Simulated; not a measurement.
# KYSe2: complex band structure

Wanted: the relaxed cell of KYSe2, its band edges and its decay constants. It is built by putting K for Li in the LiYSe2 structure of space group I4_1/amd, with the volume rescaled by atomic radii. The parent structure comes from the Materials Project.

Method: r2SCAN DFT, plane waves, PAW files, in the first sound run; inputs show where later runs differ.

The structure was built from a prototype and need not be the compound's stable phase.

## 1. The starting structure

Symmetry: I4_1/amd, No. 141, tetragonal system. Conventional cell: a = 6.138 Å, b = 6.138 Å, c = 12.470 Å, α = 90.00°, β = 90.00°, γ = 90.00°. Nearest to K lie 6 Se at 3.07 to 3.16 Å. Nearest to Y lie 6 Se at 3.07 to 3.08 Å. Nearest to Se lie 3 Y at 3.07 to 3.08 Å and 3 K at 3.07 to 3.16 Å. It derives from LiYSe2. K for Li in the LiYSe2 structure of space group I4_1/amd. Farther neighbours and most contacts between anions are not listed.

Coordinates:

```
K Y Se
1.0
    -3.06919    3.06919    6.23524
     3.06919   -3.06919    6.23524
     3.06919    3.06919   -6.23524
K Y Se
2 2 4
Direct
  0.25000 0.75000 0.50000
  0.50000 0.50000 0.00000
  0.00000 0.00000 0.00000
  0.75000 0.25000 0.50000
  0.75339 0.75339 0.00000
  0.99661 0.49661 0.50000
  0.50339 0.00339 0.50000
  0.24661 0.24661 0.00000
```

## 2. Cell and atoms at rest

The substituted atoms don't fit the parent's cell, so cell and atoms relax together. A small smearing keeps the run stable in case the gap closes on the way.

File input.yaml:

```yaml
crystal:
  lattice:
    - [-3.0691878595, 3.0691878595, 6.2352364134]
    - [3.0691878595, -3.0691878595, 6.2352364134]
    - [3.0691878595, 3.0691878595, -6.2352364134]
  atoms:
    - { symbol: K, position: [0.25, 0.75, 0.5] }
    - { symbol: K, position: [0.5, 0.5, 0.0] }
    - { symbol: "Y", position: [0.0, 0.0, 0.0] }
    - { symbol: "Y", position: [0.75, 0.25, 0.5] }
    - { symbol: Se, position: [0.75338715, 0.75338715, 0.0] }
    - { symbol: Se, position: [0.99661285, 0.49661285, 0.5] }
    - { symbol: Se, position: [0.50338715, 0.00338715, 0.5] }
    - { symbol: Se, position: [0.24661285, 0.24661285, 0.0] }
kpoints:
  mp_grid: { grid: [6, 6, 6] }
scf:
  occupations: { method: gaussian, width: 0.03 }
hamiltonian:
  xc: r2scan
output:
  forces: true
  stress: true
relax:
  f_tol: 0.02
  max_steps: 60
  cell: {}
```

On the command line:

```sh
dft run input.yaml --threads 2 --pin off --max-ram 4096MiB --backend cpu --events-out ev --progress --plain --runs-dir out
```

Numbers of over 12 decimals in the logs are rounded to 6 here.

Output:

```text
Engine: dft, x86_64-unknown-linux-gnu
Pseudopotentials: kind: paw
Pseudopotential: K, paw, valence charge 9, recommended cutoff 500 eV (meta_gga), K.paw
Pseudopotential: Y, paw, valence charge 11, recommended cutoff 500 eV (meta_gga), Y.paw
Pseudopotential: Se, paw, valence charge 16, recommended cutoff 500 eV (meta_gga), Se.paw
Functional definition: r2SCAN
  parameter k0 = 0.174
  parameter k1 = 0.065
  parameter a1 = 4.9479
  exchange = r2scan_x(k0 = k0, k1 = k1, a1 = a1)
  correlation = r2scan_c
Crystal: 8 atoms, lattice volume = 234.942 Å³
Basis set: ecut = 500 eV, 5959 PW (Γ), exchange–correlation on 240×240×240 points (64 copies of the dense FFT grid, shifted against one another)
Bands: 63, of which v1, the nominal top of the filled ones, is band 52 counted from 1 (51 counted from 0)
Symmetry: 16 space group operations
Space group: I41/amd (ITA 141), of the structure as read, at distance tolerance 6.2e-5 Å
k-points: 30 of 216
Non-local potential: K, projectors of the file, l = 0: 3, l = 1: 2, l = 2: 2
Non-local potential: Y, projectors of the file, l = 0: 3, l = 1: 2, l = 2: 2, l = 3: 1
Non-local potential: Se, projectors of the file, l = 0: 2, l = 1: 2, l = 2: 3, l = 3: 1
PAW form: soft (Blöchl's): semilocal exchange-correlation on the pseudo side does not see the compensation charge
PAW frozen core: K, regenerated for the run's functional (the file was generated under x = pbe(κ = 0.804, μ = 0.219515), c = pbe(β = 0.066725))
PAW frozen core: Y, regenerated for the run's functional (the file was generated under x = pbe(κ = 0.804, μ = 0.219515), c = pbe(β = 0.066725))
PAW frozen core: Se, regenerated for the run's functional (the file was generated under x = pbe(κ = 0.804, μ = 0.219515), c = pbe(β = 0.066725))
PAW one-centre angular grid: K, 302 points (default); XC on 160 Gauss nodes
PAW one-centre angular grid: Y, 590 points (default); XC on 160 Gauss nodes
PAW one-centre angular grid: Se, 590 points (default); XC on 160 Gauss nodes
Initial density: superposition of atomic densities (neutral atoms: chi_scale 0, normalization atom), corrected by the library's trained network
Initial wavefunctions: pseudopotential atomic-orbital guess
Functional: x = r2scan, c = r2scan; τ floored in thin density (d = 2e-4 eV/Å³)
SCF iter   1: F=—  HF=-32731.481012 eV  |F-HF|=—  |Δ(HF+E_count)|=         —  Δρ=5.48e-3  dr2=1.71e-1  dr2_τ=3.68e-2  ethr=1.77e-3  ⟨swp⟩=6.2  Hψ=7263  notcnv=0  defer=2
preconditioner: auto → Resta (q_TF=auto, 2.382 Å⁻¹)  ε∞=3.4  [insulator: Δε(μ)=2.085 eV  Ē_g=10.358 eV  σ=0.030 eV  W_gap=1.00  n_scr=60 (ndim 8)  ℏωp=16.1 eV  f_vac=0.021  D(μ)=0.00/eV (n_scr^D=0)  ε∞_Penn≈3.4]
SCF iter   2: F=—  HF=-32731.498629 eV  |F-HF|=—  |Δ(HF+E_count)|=   1.76e-2  Δρ=2.23e-3  dr2=1.90e-2  dr2_τ=1.88e-3  ethr=1.65e-4  ⟨swp⟩=3.0  Hψ=3049  notcnv=0  defer=141
SCF iter   3: F=—  HF=-32731.496544 eV  |F-HF|=—  |Δ(HF+E_count)|=   2.08e-3  Δρ=8.20e-4  dr2=1.17e-3  dr2_τ=1.02e-4  ethr=1.82e-5  ⟨swp⟩=2.2  Hψ=2797  notcnv=0  defer=81
automatic band count: iteration 3 solves 61 bands in place of 63: the levels show a gap, and the empty bands left out lie too high to hold charge; the band table lists the bands solved (type scf.n_extra_bands for more)
SCF iter   4: F=—  HF=-32731.496803 eV  |F-HF|=—  |Δ(HF+E_count)|=   2.58e-4  Δρ=3.42e-4  dr2=1.73e-4  dr2_τ=9.20e-6  ethr=1.12e-6  ⟨swp⟩=2.8  Hψ=3342  notcnv=0  defer=81
SCF iter   5: F=—  HF=-32731.496875 eV  |F-HF|=—  |Δ(HF+E_count)|=   7.26e-5  Δρ=4.37e-5  dr2=6.71e-6  dr2_τ=3.10e-7  ethr=1.67e-7  ⟨swp⟩=2.0  Hψ=2448  notcnv=0  defer=81
SCF iter   6: F=—  HF=-32731.496883 eV  |F-HF|=—  |Δ(HF+E_count)|=   7.20e-6  Δρ=1.34e-5  dr2=1.02e-6  dr2_τ=4.67e-8  ethr=6.45e-9  ⟨swp⟩=2.0  Hψ=2606  notcnv=0  defer=81
SCF iter   7: F=-32731.496882 eV  HF=-32731.496882 eV  |F-HF|=1.99e-8  |Δ(HF+E_count)|=   1.82e-7  Δρ=2.88e-6  dr2=3.55e-8  dr2_τ=7.71e-10  ethr=9.62e-11  ⟨swp⟩=3.0  Hψ=6205  notcnv=0
SCF 1 converged in 7 iterations: F = -32731.496882 eV  dr2 = 3.55e-8
  greatest PAW one-centre occupation: 1.000 electrons in one spin orbital (limit 2), on the Se atom at site 7 (counted from 0), in its partial waves of l = 2
relax step   1: F+E_penalty+E_count = -32731.49688239 eV  Δ(F+E_penalty+E_count) = +0.000e0 eV  max|allowed force component| = 1.192e0 eV/Å  Δτ_max = 0.0000 Å  P = -3.296 GPa  Ω = 234.942 Å³  (7 SCF iters, dr2 threshold 1.00e-7 eV, accepted)
Crystal: 8 atoms, lattice volume = 221.757 Å³
Basis set: ecut = 500 eV, 5647 PW (Γ), exchange–correlation on 240×240×240 points (64 copies of the dense FFT grid, shifted against one another)
Initial density: handed on by an earlier stage of this run
Initial wavefunctions: those handed on with the density
iter 1 solved again at ethr=3.27e-4 eV; its pass at ethr=3.10e-3 eV (dr2=3.40e-1 eV) is discarded
SCF iter   1: F=—  HF=-32732.222093 eV  |F-HF|=—  |Δ(HF+E_count)|=         —  Δρ=1.38e-2  dr2=3.42e-1  dr2_τ=4.57e-1  ethr=3.27e-4  ⟨swp⟩=1.1  Hψ=8459  notcnv=0
automatic band count: iteration 1 solves 60 bands in place of 63: the levels show a gap, and the empty bands left out lie too high to hold charge; the band table lists the bands solved (type scf.n_extra_bands for more)
preconditioner: auto → Resta (q_TF=auto, 2.405 Å⁻¹)  ε∞=3.7  [insulator: Δε(μ)=1.886 eV  Ē_g=10.006 eV  σ=0.030 eV  W_gap=1.00  n_scr=60 (ndim 8)  ℏωp=16.5 eV  f_vac=0.021  D(μ)=0.00/eV (n_scr^D=0)  ε∞_Penn≈3.7]
SCF iter   2: F=—  HF=-32732.192886 eV  |F-HF|=—  |Δ(HF+E_count)|=   2.92e-2  Δρ=7.04e-3  dr2=7.14e-2  dr2_τ=2.65e-3  ethr=3.27e-4  ⟨swp⟩=2.5  Hψ=2680  notcnv=0
SCF iter   3: F=—  HF=-32732.186211 eV  |F-HF|=—  |Δ(HF+E_count)|=   6.68e-3  Δρ=1.26e-3  dr2=5.52e-3  dr2_τ=4.42e-4  ethr=6.86e-5  ⟨swp⟩=2.6  Hψ=3563  notcnv=0  defer=2
SCF iter   4: F=—  HF=-32732.186969 eV  |F-HF|=—  |Δ(HF+E_count)|=   7.59e-4  Δρ=5.42e-4  dr2=9.83e-4  dr2_τ=1.58e-5  ethr=5.31e-6  ⟨swp⟩=2.0  Hψ=3590  notcnv=0  defer=2
SCF iter   5: F=—  HF=-32732.187237 eV  |F-HF|=—  |Δ(HF+E_count)|=   2.68e-4  Δρ=1.51e-4  dr2=4.61e-5  dr2_τ=5.61e-6  ethr=9.45e-7  ⟨swp⟩=2.0  Hψ=3368  notcnv=0  defer=2
SCF iter   6: F=—  HF=-32732.187237 eV  |F-HF|=—  |Δ(HF+E_count)|=   1.31e-7  Δρ=5.53e-5  dr2=6.01e-6  dr2_τ=1.80e-7  ethr=4.43e-8  ⟨swp⟩=2.0  Hψ=3354  notcnv=0  defer=2
SCF iter   7: F=-32732.187243 eV  HF=-32732.187243 eV  |F-HF|=1.18e-7  |Δ(HF+E_count)|=   5.77e-6  Δρ=8.60e-6  dr2=2.83e-7  dr2_τ=8.32e-9  ethr=7.69e-10  ⟨swp⟩=4.0  Hψ=5653  notcnv=0
SCF 2 converged in 7 iterations: F = -32732.187243 eV  dr2 = 2.83e-7
relax step   2: F+E_penalty+E_count = -32732.18724287 eV  Δ(F+E_penalty+E_count) = -6.904e-1 eV  max|allowed force component| = 8.153e-2 eV/Å  Δτ_max = 0.1951 Å  P = +0.742 GPa  Ω = 221.757 Å³  energy of the carried Pulay correction = +1.212e-3 eV  (7 SCF iters, dr2 threshold 8.00e-7 eV, accepted)
Crystal: 8 atoms, lattice volume = 225.248 Å³
Basis set: ecut = 500 eV, 5727 PW (Γ), exchange–correlation on 240×240×240 points (64 copies of the dense FFT grid, shifted against one another)
iter 1 solved again at ethr=6.37e-6 eV; its pass at ethr=3.10e-3 eV (dr2=6.63e-3 eV) is discarded
SCF iter   1: F=—  HF=-32732.191536 eV  |F-HF|=—  |Δ(HF+E_count)|=         —  Δρ=2.02e-3  dr2=6.42e-3  dr2_τ=1.42e-2  ethr=6.37e-6  ⟨swp⟩=1.4  Hψ=8612  notcnv=0
automatic band count: iteration 1 solves 60 bands in place of 63: the levels show a gap, and the empty bands left out lie too high to hold charge; the band table lists the bands solved (type scf.n_extra_bands for more)
preconditioner: auto → Resta (q_TF=auto, 2.399 Å⁻¹)  ε∞=3.6  [insulator: Δε(μ)=2.088 eV  Ē_g=10.192 eV  σ=0.030 eV  W_gap=1.00  n_scr=60 (ndim 8)  ℏωp=16.4 eV  f_vac=0.038  D(μ)=0.00/eV (n_scr^D=0)  ε∞_Penn≈3.6]
SCF iter   2: F=—  HF=-32732.210675 eV  |F-HF|=—  |Δ(HF+E_count)|=   1.91e-2  Δρ=1.02e-3  dr2=1.32e-3  dr2_τ=2.03e-5  ethr=6.17e-6  ⟨swp⟩=2.0  Hψ=3000  notcnv=0
SCF iter   3: F=—  HF=-32732.210625 eV  |F-HF|=—  |Δ(HF+E_count)|=   4.97e-5  Δρ=2.08e-4  dr2=9.90e-5  dr2_τ=6.38e-6  ethr=1.27e-6  ⟨swp⟩=2.0  Hψ=3263  notcnv=0
SCF iter   4: F=—  HF=-32732.210694 eV  |F-HF|=—  |Δ(HF+E_count)|=   6.84e-5  Δρ=5.94e-5  dr2=1.47e-5  dr2_τ=7.44e-7  ethr=9.52e-8  ⟨swp⟩=2.0  Hψ=3360  notcnv=0
SCF iter   5: F=—  HF=-32732.210695 eV  |F-HF|=—  |Δ(HF+E_count)|=   1.12e-6  Δρ=1.79e-5  dr2=1.32e-6  dr2_τ=8.08e-8  ethr=1.41e-8  ⟨swp⟩=2.0  Hψ=3360  notcnv=0
SCF iter   6: F=-32732.210694 eV  HF=-32732.210694 eV  |F-HF|=1.34e-7  |Δ(HF+E_count)|=   3.02e-7  Δρ=7.72e-6  dr2=1.14e-7  dr2_τ=3.34e-9  ethr=7.69e-10  ⟨swp⟩=4.0  Hψ=5541  notcnv=0
SCF 3 converged in 6 iterations: F = -32732.210694 eV  dr2 = 1.14e-7
relax step   3: F+E_penalty+E_count = -32732.21069447 eV  Δ(F+E_penalty+E_count) = -2.345e-2 eV  max|allowed force component| = 4.961e-2 eV/Å  Δτ_max = 0.0250 Å  P = +0.111 GPa  Ω = 225.248 Å³  energy of the carried Pulay correction = +8.845e-4 eV  (6 SCF iters, dr2 threshold 8.00e-7 eV, accepted)
[...]
relax step   4: F+E_penalty+E_count = -32732.21563865 eV  Δ(F+E_penalty+E_count) = -4.944e-3 eV  max|allowed force component| = 4.989e-3 eV/Å  Δτ_max = 0.0208 Å  P = +0.019 GPa  Ω = 226.452 Å³  energy of the carried Pulay correction = +7.726e-4 eV  (5 SCF iters, dr2 threshold 5.55e-7 eV, accepted)
[...]
relax step   5: F+E_penalty+E_count = -32732.21581749 eV  Δ(F+E_penalty+E_count) = -1.788e-4 eV  max|allowed force component| = 6.715e-3 eV/Å  Δτ_max = 0.0014 Å  P = -0.014 GPa  Ω = 226.593 Å³  energy of the carried Pulay correction = +7.595e-4 eV  (5 SCF iters, dr2 threshold 5.61e-8 eV, accepted)
Initial wavefunctions: pseudopotential atomic-orbital guess (no wavefunctions were taken with the density)
iter 1 solved again at ethr=3.36e-9 eV; its pass at ethr=3.10e-3 eV (dr2=3.50e-6 eV) is discarded
SCF iter   1: F=—  HF=-32732.215079 eV  |F-HF|=—  |Δ(HF+E_count)|=         —  Δρ=4.07e-5  dr2=3.83e-7  dr2_τ=2.75e-6  ethr=3.36e-9  ⟨swp⟩=4.3  Hψ=12793  notcnv=0
preconditioner: auto → Resta (q_TF=auto, 2.396 Å⁻¹)  ε∞=3.3  [insulator: Δε(μ)=2.114 eV  Ē_g=10.691 eV  σ=0.030 eV  W_gap=1.00  n_scr=60 (ndim 8)  ℏωp=16.4 eV  f_vac=0.041  D(μ)=0.00/eV (n_scr^D=0)  ε∞_Penn≈3.3]
SCF iter   2: F=—  HF=-32732.215080 eV  |F-HF|=—  |Δ(HF+E_count)|=   1.12e-6  Δρ=2.13e-5  dr2=1.07e-7  dr2_τ=1.50e-7  ethr=3.69e-10  ⟨swp⟩=2.0  Hψ=2845  notcnv=0
SCF iter   3: F=—  HF=-32732.215080 eV  |F-HF|=—  |Δ(HF+E_count)|=   2.84e-7  Δρ=2.33e-6  dr2=3.59e-9  dr2_τ=1.78e-9  ethr=1.03e-10  ⟨swp⟩=2.0  Hψ=2850  notcnv=0
SCF iter   4: F=—  HF=-32732.215080 eV  |F-HF|=—  |Δ(HF+E_count)|=   2.66e-9  Δρ=4.20e-7  dr2=5.35e-10  dr2_τ=3.69e-11  ethr=3.46e-12  ⟨swp⟩=2.0  Hψ=3450  notcnv=0
SCF iter   5: F=-32732.215080 eV  HF=-32732.215080 eV  |F-HF|=4.37e-11  |Δ(HF+E_count)|=  4.18e-10  Δρ=1.44e-7  dr2=3.94e-11  dr2_τ=1.58e-11  ethr=1.00e-12  ⟨swp⟩=4.0  Hψ=6054  notcnv=0
SCF 6 converged in 5 iterations: F = -32732.215080 eV  dr2 = 3.94e-11
relax step   6: F+E_penalty+E_count = -32732.21508030 eV  Δ(F+E_penalty+E_count) = +7.372e-4 eV  max|allowed force component| = 6.716e-3 eV/Å  Δτ_max = 0.0000 Å  P = -0.014 GPa  Ω = 226.593 Å³  stress off target by 4.17e-2 GPa  SCF on the basis re-selected at this cell (its energy is not comparable with the rows above)  (5 SCF iters)
basis re-selected at this cell: Δ(F+E_penalty+E_count) = +7.372e-4 eV, ΔP = -0.000 GPa vs the last step (what re-selecting the basis moved, of the pressure what is left beyond the Pulay correction that the steps carried, after the strain that the cell walked since its last selection, with what the two solves' SCF thresholds leave and, on support functions, any second-order correction that the steps lacked; it is no m [...]
SCF converged after 5 iterations
Free energy (F): -32732.215080 eV
Harris-Foulkes:  -32732.215080 eV  (|F-HF|=4.37e-11)
Internal energy: -32732.215080 eV  (E = F + TS)
E sigma→0 (E₀):  -32732.215080 eV
Fermi energy:    7.282081 eV
--- Per-component energies (eV) ---
  E_band       = -2053.248675
  E_kinetic    = 1596.456803
  E_local      = -12735.663302  (includes V_loc(G=0)·N_el)
  E_nonlocal   = -2261.313347
  E_hartree    = 5922.347248
  E_xc         = -1003.124019
  E_vxc        = -1246.324193  (∫ρ·V_xc dr)
  E_paw        = -14956.787879  (= ΣΔE_a)
  E_vpaw       = 682.308204  (= ΣTr[D̂ρ^β])
  E_aug_tail   = -0.000829  (compensation charges beyond the density's cutoff)
  E_vtau       = 66.593609  (kinetic-family band-sum trace: ∫τ·v_τ [+ j·A + Jᵃ·Aᵃ] dr)
  E_ewald      = -9286.370396
  E_core_change = -7.759358  (= ΣΔE_core)
  E_smearing   = -0.000000  (= −TS)
  E_closure    = -0.000000  (closes the sum)
  Σ components = -32732.215080   (vs F -32732.215080, Δ=0.00e0)
--- Forces (eV/Å), atoms counted from 1 ---
  atom   1  K     -0.00000000     0.00000000    -0.00000000
  atom   2  K      0.00000000    -0.00000000     0.00000000
  atom   3  Y     -0.00000000     0.00000000    -0.00000000
  atom   4  Y      0.00000000     0.00000000     0.00000000
  atom   5  Se     0.00000000    -0.00000000     0.00671602
  atom   6  Se    -0.00000000    -0.00000000    -0.00671602
  atom   7  Se     0.00000000     0.00000000     0.00671602
  atom   8  Se    -0.00000000    -0.00000000    -0.00671602
  max |Σ_I F_I| component: 9.69e-19 eV/Å
--- Stress (GPa, compression-positive) ---
        0.000131      -0.000000      -0.000000
       -0.000000       0.000131      -0.000000
       -0.000000       0.000000      -0.041658
  P = ⅓ Tr σ = -0.0138 GPa (-0.138 kbar)
--- Relaxed structure (5 steps of the walk, 5 accepted, 1 SCFs on fresh bases) ---
  F+E_penalty+E_count = -32732.21508030 eV   max|allowed force component| = 6.716e-3 eV/Å   (the final SCF, on the basis selected at the relaxed cell)
  cell:  # Å, volume = 226.5934 Å³
    - [-3.023222, 3.023222, 6.197935]
    - [3.023222, -3.023222, 6.197935]
    - [3.023222, 3.023222, -6.197935]
  atoms:
    - { symbol: K, position: [0.250000, 0.75, 0.500000] }
    - { symbol: K, position: [0.5, 0.5, 0] }
    - { symbol: Y, position: [6.259791228700959e-19, 6.259791228700957e-19, 0] }
    - { symbol: Y, position: [0.75, 0.250000, 0.500000] }
    - { symbol: Se, position: [0.772822, 0.772822, 0] }
    - { symbol: Se, position: [0.977178, 0.477178, 0.500000] }
    - { symbol: Se, position: [0.522822, 0.022822, 0.500000] }
    - { symbol: Se, position: [0.227178, 0.227178, 0] }
```

Elapsed: 91 s, on 2 threads of Intel Xeon Platinum 8488C (Sapphire Rapids), shared host; peak memory 1.8 GiB; 3 min of CPU time.

The steps of the relaxation:

```tsv
step	energy less that of the first step (eV)	largest force component (eV/Å)	pressure (GPa)	volume (Å³)
1	0.0000	1.1922	-3.30	234.94
2	-0.6904	0.0815	0.74	221.76
3	-0.7138	0.0496	0.11	225.25
4	-0.7188	0.0050	0.02	226.45
5	-0.7189	0.0067	-0.01	226.59
6*	-0.7182	0.0067	-0.01	226.59
```

Relaxation steps marked * repeat the geometry before them on a plane-wave basis chosen anew for their cell, so energy and pressure can jump there.

The run keeps the 16 symmetry operations that it works with, so distortions that break them were not tested.

```tsv
conventional cell, symmetrised	before	after	change
a (Å)	6.138	6.046	-1.5 %
b (Å)	6.138	6.046	-1.5 %
c (Å)	12.470	12.396	-0.6 %
volume (Å³/atom)	29.37	28.32	-3.6 %
```

The atoms that moved most (Å, as changes of fractional coordinates times the final cell):

```tsv
atom	dx	dy	dz	length
Se8	0.000	0.000	-0.241	0.241
Se5	0.000	0.000	0.241	0.241
Se7	0.000	0.000	0.241	0.241
Se6	0.000	0.000	-0.241	0.241
```

Final coordinates:

```cif
data_structure
_symmetry_space_group_name_H-M 'P 1'
_symmetry_Int_Tables_number 1
_cell_length_a 7.5296
_cell_length_b 7.5296
_cell_length_c 7.5296
_cell_angle_alpha 132.654
_cell_angle_beta 132.654
_cell_angle_gamma 69.198
_cell_volume 226.59
loop_
_atom_site_label
_atom_site_type_symbol
_atom_site_fract_x
_atom_site_fract_y
_atom_site_fract_z
_atom_site_occupancy
K1 K 0.25000 0.75000 0.50000 1
K2 K 0.50000 0.50000 0.00000 1
Y3 Y 0.00000 0.00000 0.00000 1
Y4 Y 0.75000 0.25000 0.50000 1
Se5 Se 0.77282 0.77282 0.00000 1
Se6 Se 0.97718 0.47718 0.50000 1
Se7 Se 0.52282 0.02282 0.50000 1
Se8 Se 0.22718 0.22718 0.00000 1
```

Numbers from this step:

| Property | Result |
| --- | --- |
| free energy | -32732.2151 eV |
| Fermi energy | 7.282 eV |
| pressure | -0.01380 GPa |

The largest force component on a free atom ends at 0.0067 eV/Å.

[end of part 1 of 3]

[Logs are printed without paths, hosts, clocks, repeated set-up lines and the standing remarks that a program may print on its own settings, such as how far it seeks lower states.]

[Hosts, paths, dates, database ids (printed as entryN), source tags and the programs' standing remarks are cut or masked in the printed files.]
